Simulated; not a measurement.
# Fowler-Nordheim slope, current and tunnelling mass of rock-salt LiH along [001] at parallel wavevector (0.5, 0.5)

Lithium hydride can form an insulating skin on lithium metal. At high field, electrons may cross such a layer by tunnelling into its conduction band, and the slope of a Fowler-Nordheim plot is then commonly turned into a mass. We work out the slope, the current and that mass for one conduction valley of LiH, at the parallel wavevector (0.5, 0.5).

## The triangular barrier

A field F tilts the conduction edge, so that an electron at the Fermi level of the contact meets a barrier Φ − eFz, which ends at z = Φ/eF. In the WKB approximation the transmission is exp(−2∫κ dz). Since the depth ε below the edge changes by eF per unit length,

2∫κ dz = (2/eF) ∫₀^Φ κ dε

For a parabolic band, κ = √(2mε)/ħ, and the exponent becomes B/F with

B = 4√(2m) Φ^{3/2} / (3ħe)

An electron whose normal energy W lies below the Fermi level E_F meets a higher barrier. To first order its transmission is smaller by exp[−(E_F − W)/d], with d = ħeF/(2√(2mΦ)). A free-electron metal at zero temperature supplies the current (4πm₀e/h³)(E_F − W) dW. The sum over W gives (4πm₀e/h³) d² exp(−B/F), or

J = A F² exp(−B/F),  A = e³m₀ / (8πhmΦ)

Here the parallel motion is counted from the valley centre and given the free mass. Image-force lowering and the thermal tail of the emitter are left out; both would raise the current.

| quantity | symbol | value | unit | origin |
| --- | --- | --- | --- | --- |
| gap between the two band edges, from the levels of the ground-state run; both lie at this parallel wavevector | E_g | 2.980 | eV | computed [1] |
| energy above the conduction edge of a propagating state of the lightest conduction band | δ_c | 0.2399 | eV | computed [1] |
| its wavevector along the normal, counted from the extremum at the zone centre | k_c | 0.2534 | 1/Å | computed [1] |
| barrier: conduction edge above the injecting Fermi level | Φ | 1.37 | eV | chosen condition |
| field in the film | F | 4.4 | MV/cm | chosen condition |
| smallest decay constant among the other parallel wavevectors computed, at (0, 0), 1.37 eV under this conduction edge | κ_other | 0.159 | 1/Å | computed [1] |
| decay constant of the branch treated, same energy | κ_this | 0.604 | 1/Å | computed [1] |

[1] Computed: unnamed code, plane-wave DFT, PBE, built-in PAW.

Constants: ħ^2/2m_0 = 3.81 eV Å²; e = 1.6022×10⁻¹⁹ C; h = 6.6261×10⁻³⁴ J s.

## Mass, slope and current

The mass comes from a propagating state a little above the edge. If the curvature of the band arose wholly from its coupling to the valence band, the dispersion would be ħ²k²/2m = δ(1 + δ/E_g). We adopt this two-band form for now:

m_c/m₀ = (ħ²/2m₀) k_c² / [δ_c(1 + δ_c/E_g)]

= 3.810 × 0.2534² / [0.2399 × (1 + 0.2399/2.980)] = 0.9438

With energies in eV and lengths in Å, B comes out in V/Å, and 1 V/Å = 100 MV/cm:

B = (4/3) × √(0.9438/3.810) × 1.370^{3/2} × 100 = 106.4 MV/cm

The width of the triangle is

w = Φ/eF = (1.370/4.400) × 100 = 31.1 Å

The film must be thicker than this, or the electrons tunnel directly through a trapezoid. With Φ in volts, one factor e cancels in the prefactor:

A = (1.6022×10⁻¹⁹)² / (8π × 6.6261×10⁻³⁴ × 1.370 × 0.9438) = 1.192×10⁻⁶ A/V²

J = 1.192×10⁻⁶ × (4.400×10⁶)² × exp(−106.4/4.400) = 7.26×10⁻⁴ A/cm²

The exponent is about 24 and varies as Φ^{3/2}. A change of 0.1 eV in the barrier therefore moves the current by more than a factor of ten. With a real electrode the barrier follows from the band offset, which has to be known separately.

## The slope from the computed branch

The parabola can be replaced by the evanescent branch of the same plane-wave DFT calculation, made with the PBE functional.

The computed evanescent branch under the conduction edge (computed: unnamed code, plane-wave DFT, PBE, built-in PAW):

| depth below the edge (eV) | κ (1/Å) |
| --- | --- |
| 0.2200 | 0.2423 |
| 0.4500 | 0.3466 |
| 0.6800 | 0.4260 |
| 0.9100 | 0.4927 |
| 1.140 | 0.5514 |
| 1.370 | 0.6044 |

The area under κ is found with trapezoids between the tabulated points. From the edge to the first point κ rises as a square root, so that piece is two thirds of 0.2423 × 0.2200. The total is I_ref = 0.5507 eV/Å, and

B_ref = 2I_ref/e = 2 × 0.5507 × 100 = 110.1 MV/cm

A parabolic fit of this slope, with Φ known, would return

m_app = 0.9438 × (110.1/106.4)² = 1.01 m₀

With the prefactor unchanged, the current is

J_ref = 1.192×10⁻⁶ × (4.400×10⁶)² × exp(−110.1/4.400) = 3.13×10⁻⁴ A/cm²

| quantity | model | reference value | unit | model less reference |
| --- | --- | --- | --- | --- |
| Fowler-Nordheim slope; reference: WKB over the computed branch | 106.4 | 110.1 (a) | MV/cm | −3.7 (−3.4 %) |
| current density; reference: the same prefactor with the slope of the computed branch | 7.26×10⁻⁴ | 3.13×10⁻⁴ (a) | A/cm² | +4.13×10⁻⁴ (+132 %) |

(a) Full calculation, as in [1].

## Where the miss comes from

The estimated slope is 3.4 % low, which the exponential turns into a current 2.3 times the reference. The table of κ shows the cause. From its first to its last row the depth grows by a factor of about six and κ by about 2.5, as a square root requires. The two-band form would put κ at the full depth about a quarter below its parabola. The branch is parabolic, and the two-band bracket in the mass was out of place.

Without the bracket, the mass is 0.2446/0.2399, or about 1.0 m₀, where 0.2446 eV is (ħ²/2m₀)k_c². Dropping the bracket, 1 + 0.2399/2.980, makes the mass 8 % larger and raises B by about 4 %, which accounts for the miss in sign and size. A mismatch of some meV between the energy scales of the two runs would move the mass by only a percent or two.

The agreement tests the shape of one branch, since both slopes rest on the same band structure. The case was also selected for a smooth join of the real and evanescent bands at the edge, which favours agreement. The currents share a prefactor that is uncertain by a factor of a few, because a real emitter need not match the symmetry and parallel momentum of this valley.

## What this says about LiH

The band edges of LiH lie at the X points, and both are non-degenerate. Symmetry then allows the momentum operator to couple them only along the valley's own axis. The valley treated here has its axis in the film plane, so the electron tunnels across it and the valence edge exerts no direct pull. What remains is the free-electron term and a small net effect of remote bands, hence a mass close to m₀. For the same reason, the too small gap of PBE should matter little for this branch once Φ is chosen.

The equivalent valley with its axis along the film normal appears at parallel wavevector (0, 0), with its edge at the same energy. There the coupling acts in full: at 1.37 eV depth κ is 0.159 Å⁻¹, against 0.604 Å⁻¹ for the branch treated. Taken over the whole barrier, the computed branch at (0, 0) gives an exponent a little more than three times smaller. The current would then be larger by at least seven powers of ten, and a fit would return roughly a tenth of m₀. PBE exaggerates this leakage, since a larger gap would raise κ on that branch.

A contact that feeds only (0.5, 0.5) would thus show a slope near 110 MV/cm, a current of some 10⁻⁴ A/cm² at 4.4 MV/cm and a fitted mass close to m₀. An [001] film on a contact that also supplies electrons near (0, 0) would show the light valley instead.

The run (SCF and transmission, PBE, LiH, 4 atoms, k-mesh 8×8×6, cutoff 420 eV) took 2.8 s on 2 threads of Arm Neoverse V1, shared host.
